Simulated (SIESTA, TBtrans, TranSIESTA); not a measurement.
# Transport through BN in line between two Al chains (relaxed at zero bias, lead layers held), part 2 of 2

How does BN in line between two Al chains (relaxed at zero bias, lead layers held) carry current as the voltage rises? The current runs along the third cell vector; the first and last atoms are layers of the leads.

SIESTA 5.4.2, TranSIESTA 5.4.2 and TBtrans 5.4.2; PBEsol, numerical atomic orbitals (DZP), PseudoDojo norm-conserving files converted to PSML; Green functions with half-infinite leads (the session's first sound run).

So far, transmission at the Fermi level: step 5 (transmission at zero bias) 1.12. Also open channels of the lead: step 5 2.00.

### 7. Transmission and current under bias, bias -0.3 V

This step: PBEsol, numerical atomic orbitals (DZP), PseudoDojo norm-conserving files converted to PSML; open system by non-equilibrium Green functions (TBtrans 5.4.2).

The transmission is formed anew from the Hamiltonian under bias, and the current is its integral weighted by the difference of the leads' Fermi functions.

TBT.fdf reads:

```
TS.Voltage -0.3 eV
%block TBT.k
  1 0 0 0.0
  0 1 0 0.0
  0 0 1 0.0
%endblock TBT.k
%block TBT.Contour.line
  from -2.0125 eV to 2.0125 eV
  delta 0.025 eV
  method mid-rule
%endblock TBT.Contour.line
TBT.T.Bulk true
TBT.DOS.Gf true
TBT.T.Eig 3
TBT.Elecs.Eta 0.0001 eV
TBT.DOS.A true
TBT.Current.Orb true
%include DEV.fdf
```

On the command line:

```console
$ OMP_NUM_THREADS=1 mpirun -n 4 tbtrans TBT.fdf > main.tbt-0.3.out
```

It took 1.2 s on 4 MPI ranks of Arm Neoverse V2, shared host; peak memory 0.19 GiB.

This step gave:

| Property | Result |
| --- | --- |
| transmission at the Fermi level | 1.189 |
| current | -2.79e-5 A, both spins |

One spin; bias -0.3 V; set to 0 where a lead has no channel. Transmission against energy, zero at the mean Fermi level:

```
energy (eV)  transmission
     -2.000        0.0255
     -1.900        0.0228
     -1.800        0.0199
     -1.700        0.0168
     -1.600        0.0133
     -1.500       0.00910
     -1.400       0.00166
     -1.300             0
     -1.200             0
     -1.100             0
     -1.000             0
     -0.900             0
     -0.800             0
     -0.700             0
     -0.600             0
     -0.500             0
     -0.400             0
     -0.300             0
     -0.200          1.42
     -0.100          1.29
      0.000          1.19
      0.100          1.12
      0.200          1.07
      0.300          1.04
      0.400          1.01
      0.500          1.00
      0.600         0.997
      0.700         1.000
      0.800          1.01
      0.900          1.02
      1.000          1.04
      1.075          1.48
      1.100          1.38
      1.200          1.30
      1.300          1.30
      1.400          1.32
      1.500          1.34
      1.600          1.36
      1.700          1.39
      1.800          1.42
      1.900          1.44
      2.000          1.46
```

The current is -27.9 μA for both spins, so I/V is 1.20 G0. TBtrans prints one spin, half of that. By hand: Landauer's sum over the window from -0.15 to 0.15 eV: T at five even points is 1.36, 1.26, 1.19, 1.14, 1.10, Simpson's rule gives a mean of 1.20, and I ≈ 77.48 µS × 1.20 × -0.3 V = -27.9 μA, with sharp Fermi edges.

### 8. The open system under bias, bias -0.6 V

This step: PBEsol, numerical atomic orbitals (DZP), PseudoDojo norm-conserving files converted to PSML; open system by non-equilibrium Green functions (TranSIESTA 5.4.2).

The bias moves on to -0.6 V from the last converged density.

DEV.fdf reads:

```
SystemLabel DEV
NumberOfAtoms 14
NumberOfSpecies 3
%block ChemicalSpeciesLabel
  1 13 Al
  2 5 B
  3 7 N
%endblock ChemicalSpeciesLabel
LatticeConstant 1.0 Ang
%block LatticeVectors
  9.000000 0.000000 0.000000
  0.000000 9.000000 0.000000
  0.000000 0.000000 31.347600
%endblock LatticeVectors
AtomicCoordinatesFormat Ang
%block AtomicCoordinatesAndAtomicSpecies
  4.500000 4.500000 1.200000 1
  4.500000 4.500000 3.600000 1
  4.500000 4.500000 6.000000 1
  4.500000 4.500000 8.400000 1
  4.500000 4.500000 10.768242 1
  4.500000 4.500000 13.127304 1
  4.500000 4.500000 15.149644 2
  4.500000 4.500000 16.448469 3
  4.500000 4.500000 18.195044 1
  4.500000 4.500000 20.585397 1
  4.500000 4.500000 22.947600 1
  4.500000 4.500000 25.347600 1
  4.500000 4.500000 27.747600 1
  4.500000 4.500000 30.147600 1
%endblock AtomicCoordinatesAndAtomicSpecies
XC.Functional GGA
XC.Authors PBEsol
PAO.BasisSize DZP
PAO.EnergyShift 0.01 Ry
PAO.SplitNorm 0.15
Mesh.Cutoff 300 Ry
ElectronicTemperature 300 K
Spin non-polarized
MaxSCFIterations 120
SCF.MustConverge true
SCF.DM.Tolerance 0.002
SCF.H.Tolerance 0.03 eV
TS.SCF.DM.Tolerance 0.0001
TS.SCF.H.Tolerance 3.675e-04 Ry
SCF.Mixer.Method Pulay
SCF.Mixer.Weight 0.1
SCF.Mixer.History 4
WriteMullikenPop 1
%block kgrid.MonkhorstPack
  1 0 0 0.0
  0 1 0 0.0
  0 0 5 0.0
%endblock kgrid.MonkhorstPack
%block TS.Elecs
  Left
  Right
%endblock TS.Elecs
%block TS.Elec.Left
  HS ELEC.TSHS
  DM-init bulk
  chemical-potential Left
  semi-inf-direction -A3
  electrode-position 1
  bulk true
  Eta 0.0001 eV
  Out-of-core true
  tbt.Out-of-core false
%endblock TS.Elec.Left
%block TS.Elec.Right
  HS ELEC.TSHS
  DM-init bulk
  chemical-potential Right
  semi-inf-direction +A3
  electrode-position end -1
  bulk true
  Eta 0.0001 eV
  Out-of-core true
  tbt.Out-of-core false
%endblock TS.Elec.Right
%block TS.ChemPots
  Left
  Right
%endblock TS.ChemPots
%block TS.ChemPot.Left
  mu V/2
  contour.eq
    begin
      C-Left
      T-Left
    end
%endblock TS.ChemPot.Left
%block TS.Contour.C-Left
  part circle
  from -40.0 eV + V/2 to -10 kT + V/2
  points 25
  method g-legendre
%endblock TS.Contour.C-Left
%block TS.Contour.T-Left
  part tail
  from prev to inf
  points 10
  method g-fermi
%endblock TS.Contour.T-Left
%block TS.ChemPot.Right
  mu -V/2
  contour.eq
    begin
      C-Right
      T-Right
    end
%endblock TS.ChemPot.Right
%block TS.Contour.C-Right
  part circle
  from -40.0 eV - V/2 to -10 kT - V/2
  points 25
  method g-legendre
%endblock TS.Contour.C-Right
%block TS.Contour.T-Right
  part tail
  from prev to inf
  points 10
  method g-fermi
%endblock TS.Contour.T-Right
TS.Elecs.Neglect.Principal true
TS.Contours.Eq.Pole 2.5 eV
%block TS.Contours.nEq
  neq
%endblock TS.Contours.nEq
%block TS.Contour.nEq.neq
  part line
  from -|V|/2 - 5 kT to |V|/2 + 5 kT
  delta 0.02 eV
  method mid-rule
%endblock TS.Contour.nEq.neq
SaveElectrostaticPotential true
DM.UseSaveDM true
SolutionMethod transiesta
TS.Voltage -0.6 eV
TS.SCF.dQ.Converge false
TS.Contours.nEq.Eta 0.005 eV
```

On the command line:

```console
$ OMP_NUM_THREADS=1 mpirun -n 4 siesta DEV.fdf > main.scf-0.6.out
```

Wall time 58 s (4 MPI ranks); peak memory 1.3 GiB.

Electrostatic, mean over the points within 1.5 Å of the atoms' projections. The potential energy less that at 0 V, bias -0.6 V by z:

z (Å), potential energy less that at 0 V, bias -0.6 V (eV) and a bar from the least value:
```
        0     -0.300 ####
        2     -0.258 ######
        4     -0.238 #######
        6     -0.244 ######
        8     -0.295 ####
       10     -0.309 ###
       12     -0.316 ###
       14     -0.214 ########
       16     -0.141 ###########
       18     -0.008 #################
       20     -0.377 
       22     -0.018 #################
       24      0.159 #########################
       26      0.122 #######################
       28      0.194 ###########################
       30      0.264 ##############################
```

The open region is not held to a fixed charge; it ends 0.057 electron under neutrality, which can shift levels. The potential overshoots the leads' levels inside the junction.

### 9. Transmission and current under bias, bias -0.6 V

This step: PBEsol, numerical atomic orbitals (DZP), PseudoDojo norm-conserving files converted to PSML; open system by non-equilibrium Green functions (TBtrans 5.4.2).

Changes to TBT.fdf since step 7:

```diff
@@ -1,2 +1,2 @@
-TS.Voltage -0.3 eV
+TS.Voltage -0.6 eV
 %block TBT.k
```

On the command line:

```console
$ OMP_NUM_THREADS=1 mpirun -n 4 tbtrans TBT.fdf > main.tbt-0.6.out
```

Run time: 1.2 s. Hardware: 4 MPI ranks; peak memory 0.2 GiB.

One spin; bias -0.6 V; set to 0 where a lead has no channel. Table of transmission by energy, zero at the mean Fermi level:

```
energy (eV)  transmission
     -2.000        0.0193
     -1.800        0.0138
     -1.600       0.00610
     -1.400             0
     -1.200             0
     -1.000             0
     -0.800             0
     -0.600             0
     -0.400             0
     -0.200             0
      0.000         0.419
      0.200         0.573
      0.400         0.670
      0.600         0.777
      0.800         0.900
      1.000          1.03
      1.200          1.16
      1.400          1.38
      1.600          1.47
      1.800          1.52
      2.000          1.56
```

The current is -14.5 μA for both spins, so I/V is 0.312 G0. TBtrans prints one spin, half of that. It rests on the potential of the step before, which overshoots the leads' levels, so it shares that doubt.

### 10. Self-consistent junction under bias, bias -0.9 V

This step: PBEsol, numerical atomic orbitals (DZP), PseudoDojo norm-conserving files converted to PSML; open system by non-equilibrium Green functions (TranSIESTA 5.4.2).

The bias moves on to -0.9 V from the last converged density.

Changes to DEV.fdf since step 8:

```diff
@@ -138,3 +138,3 @@
 SolutionMethod transiesta
-TS.Voltage -0.6 eV
+TS.Voltage -0.9 eV
 TS.SCF.dQ.Converge false
```

On the command line:

```console
$ OMP_NUM_THREADS=1 mpirun -n 4 siesta DEV.fdf > main.scf-0.9.out
```

It took 21 s on 4 MPI ranks; peak memory 1.3 GiB.

Electrostatic, mean over the points within 1.5 Å of the atoms' projections. Table of potential energy less that at 0 V, bias -0.9 V by z:

```
z (Å)  potential energy less that at 0 V, bias -0.9 V (eV)
    0                                               -0.449
    1                                               -0.417
    2                                               -0.391
    3                                               -0.373
    4                                               -0.363
    5                                               -0.363
    6                                               -0.374
    7                                               -0.403
    8                                               -0.445
    9                                               -0.456
   10                                               -0.472
   11                                               -0.486
   12                                               -0.475
   13                                               -0.449
   14                                               -0.349
   15                                               -0.284
   16                                               -0.285
   17                                               -0.242
   18                                               -0.139
   19                                               -0.316
   20                                               -0.708
   21                                               -0.707
   22                                              -0.0739
   23                                                0.320
   24                                                0.271
   25                                                0.186
   26                                                0.200
   27                                                0.245
   28                                                0.299
   29                                                0.351
   30                                                0.398
   31                                                0.440
```

The open region is not held to a fixed charge; it ends 0.09 electron under neutrality, which can shift levels. The potential overshoots the leads' levels inside the junction.

### 11. The series together

Results by setting:

```
bias (V)  excess charge of the open region (e)
    -0.9                                 -0.09
    -0.6                               -0.0574
    -0.3                               0.00741
```

The runs together. Table of potential energy less that at 0 V by z:

```
z (Å)  -0.9 (eV)  -0.6 (eV)  -0.3 (eV)
    0     -0.449     -0.300     -0.150
    1     -0.417     -0.277     -0.145
    2     -0.391     -0.258     -0.139
    3     -0.373     -0.245     -0.135
    4     -0.363     -0.238     -0.130
    5     -0.363     -0.237     -0.127
    6     -0.374     -0.244     -0.126
    7     -0.403     -0.264     -0.130
    8     -0.445     -0.295     -0.143
    9     -0.456     -0.302     -0.147
   10     -0.472     -0.309     -0.116
   11     -0.486     -0.318    -0.0963
   12     -0.475     -0.316     -0.117
   13     -0.449     -0.300     -0.135
   14     -0.349     -0.214    -0.0965
   15     -0.284     -0.150    -0.0419
   16     -0.285     -0.141   -0.00613
   17     -0.242     -0.110    0.00383
   18     -0.139   -0.00833     0.0755
   19     -0.316     -0.100      0.115
   20     -0.708     -0.377     0.0882
   21     -0.707     -0.438     0.0844
   22    -0.0739    -0.0180      0.123
   23      0.320      0.211      0.142
   24      0.271      0.159      0.128
   25      0.186      0.109      0.120
   26      0.200      0.122      0.121
   27      0.245      0.156      0.126
   28      0.299      0.194      0.132
   29      0.351      0.230      0.137
   30      0.398      0.264      0.143
   31      0.440      0.293      0.149
```

### 12. Transmission and current under bias, bias -0.9 V

This step: PBEsol, numerical atomic orbitals (DZP), PseudoDojo norm-conserving files converted to PSML; open system by non-equilibrium Green functions (TBtrans 5.4.2).

Changes to TBT.fdf since step 9:

```diff
@@ -1,2 +1,2 @@
-TS.Voltage -0.6 eV
+TS.Voltage -0.9 eV
 %block TBT.k
```

On the command line:

```console
$ OMP_NUM_THREADS=1 mpirun -n 4 tbtrans TBT.fdf > main.tbt-0.9.out
```

The job ended after 1.2 s (4 MPI ranks; peak memory 0.2 GiB).

One spin; bias -0.9 V; set to 0 where a lead has no channel. Table of transmission by energy, zero at the mean Fermi level:

```
energy (eV)  transmission
     -2.000        0.0146
     -1.900        0.0118
     -1.800       0.00837
     -1.700       0.00162
     -1.600             0
     -1.500             0
     -1.400             0
     -1.300             0
     -1.200             0
     -1.100             0
     -1.000             0
     -0.900             0
     -0.800        4.4e-6
     -0.700             0
     -0.600             0
     -0.500             0
     -0.400             0
     -0.300             0
     -0.200             0
     -0.100             0
      0.000             0
      0.100         0.180
      0.200         0.363
      0.300         0.475
      0.400         0.573
      0.500         0.668
      0.600         0.763
      0.700         0.858
      0.800         0.953
      0.900          1.05
      1.000          1.13
      1.100          1.22
      1.200          1.29
      1.300          1.35
      1.400          1.45
      1.500          1.51
      1.600          1.55
      1.700          1.58
      1.800          1.59
      1.900          1.60
      2.000          1.60
```

The current is -12.2 μA for both spins, so I/V is 0.175 G0. TBtrans prints one spin, half of that. It rests on the potential of the step before, which overshoots the leads' levels, so it shares that doubt.

### 13. The series together

The runs compared:

```
bias (V)  current (A, both spins)
    -0.9                 -1.22e-5
    -0.6                 -1.45e-5
    -0.3                 -2.79e-5
```

The runs together. Table of transmission by energy, zero at the mean Fermi level:

```
energy (eV)     -0.9     -0.6     -0.3
     -2.000   0.0146   0.0193   0.0255
     -1.900   0.0118   0.0166   0.0228
     -1.800  0.00837   0.0138   0.0199
     -1.700  0.00162   0.0105   0.0168
     -1.600        0  0.00610   0.0133
     -1.500        0        0  0.00910
     -1.400        0        0  0.00166
     -1.300        0        0        0
     -1.200        0        0        0
     -1.100        0        0        0
     -1.000        0        0        0
     -0.900        0        0        0
     -0.800   4.4e-6        0        0
     -0.700        0        0        0
     -0.600        0        0        0
     -0.500        0        0        0
     -0.400        0        0        0
     -0.300        0        0        0
     -0.200        0        0     1.42
     -0.100        0        0     1.29
      0.000        0    0.419     1.19
      0.100    0.180    0.517     1.12
      0.200    0.363    0.573     1.07
      0.300    0.475    0.621     1.04
      0.400    0.573    0.670     1.01
      0.500    0.668    0.722     1.00
      0.600    0.763    0.777    0.997
      0.700    0.858    0.837    1.000
      0.800    0.953    0.900     1.01
      0.900     1.05    0.964     1.02
      1.000     1.13     1.03     1.04
      1.100     1.22     1.10     1.38
      1.200     1.29     1.16     1.30
      1.300     1.35     1.33     1.30
      1.400     1.45     1.38     1.32
      1.500     1.51     1.43     1.34
      1.600     1.55     1.47     1.36
      1.700     1.58     1.50     1.39
      1.800     1.59     1.52     1.42
      1.900     1.60     1.55     1.44
      2.000     1.60     1.56     1.46
```

### 14. The I-V curve

This step: PBEsol, numerical atomic orbitals (DZP), PseudoDojo norm-conserving files converted to PSML; open system by non-equilibrium Green functions (SIESTA post-processed).

The currents of all voltages are gathered, beside the estimate that a fixed zero-bias T(E) would give.

Current through one cell, both spins against bias:

```
bias (V)  self-consistent (μA)  from the zero-bias transmission (μA)
   0.000                     0                                     0
  -0.300                 -27.9                                 -25.8
  -0.600                 -14.5                                 -50.0
  -0.900                 -12.2                                 -66.1
```

### 15. What came out

```json
{
  "conductance, first run": "1.12 G₀",
  "largest force component left on a free atom in the relaxation shown, at its settings": "0.0359 eV/Å",
  "current at -0.9 V, first run": "-12.2 μA"
}
```

In words: The junction conducts 1.12 G0 at zero bias and carries -12.2 μA at -0.9 V. The junction passes 56 % of what the lead's channels allow. At -0.9 V the self-consistent current is 0.18 times what the zero-bias transmission gives. The current falls with rising bias somewhere in the sweep (negative differential resistance); finite bands of thin leads often cause that. Under bias the potential overshoots the leads' levels inside the junction. The leads are evenly spaced chains of single atoms, an idealisation: real ones can dimerise or buckle, and some carry moments. Of the session's 19 records, 8 are not shown: repeated electrode runs and relaxations, cycles of the same form as earlier ones, some side tests of settings, or summaries that rest on unsound runs.

[Logs are printed without paths, hosts, clocks, repeated set-up lines and the standing remarks that a program may print on its own settings, such as how far it seeks lower states.]

[Hosts, paths, dates, database ids (printed as entryN), source tags and the programs' standing remarks are cut or masked in the printed files.]
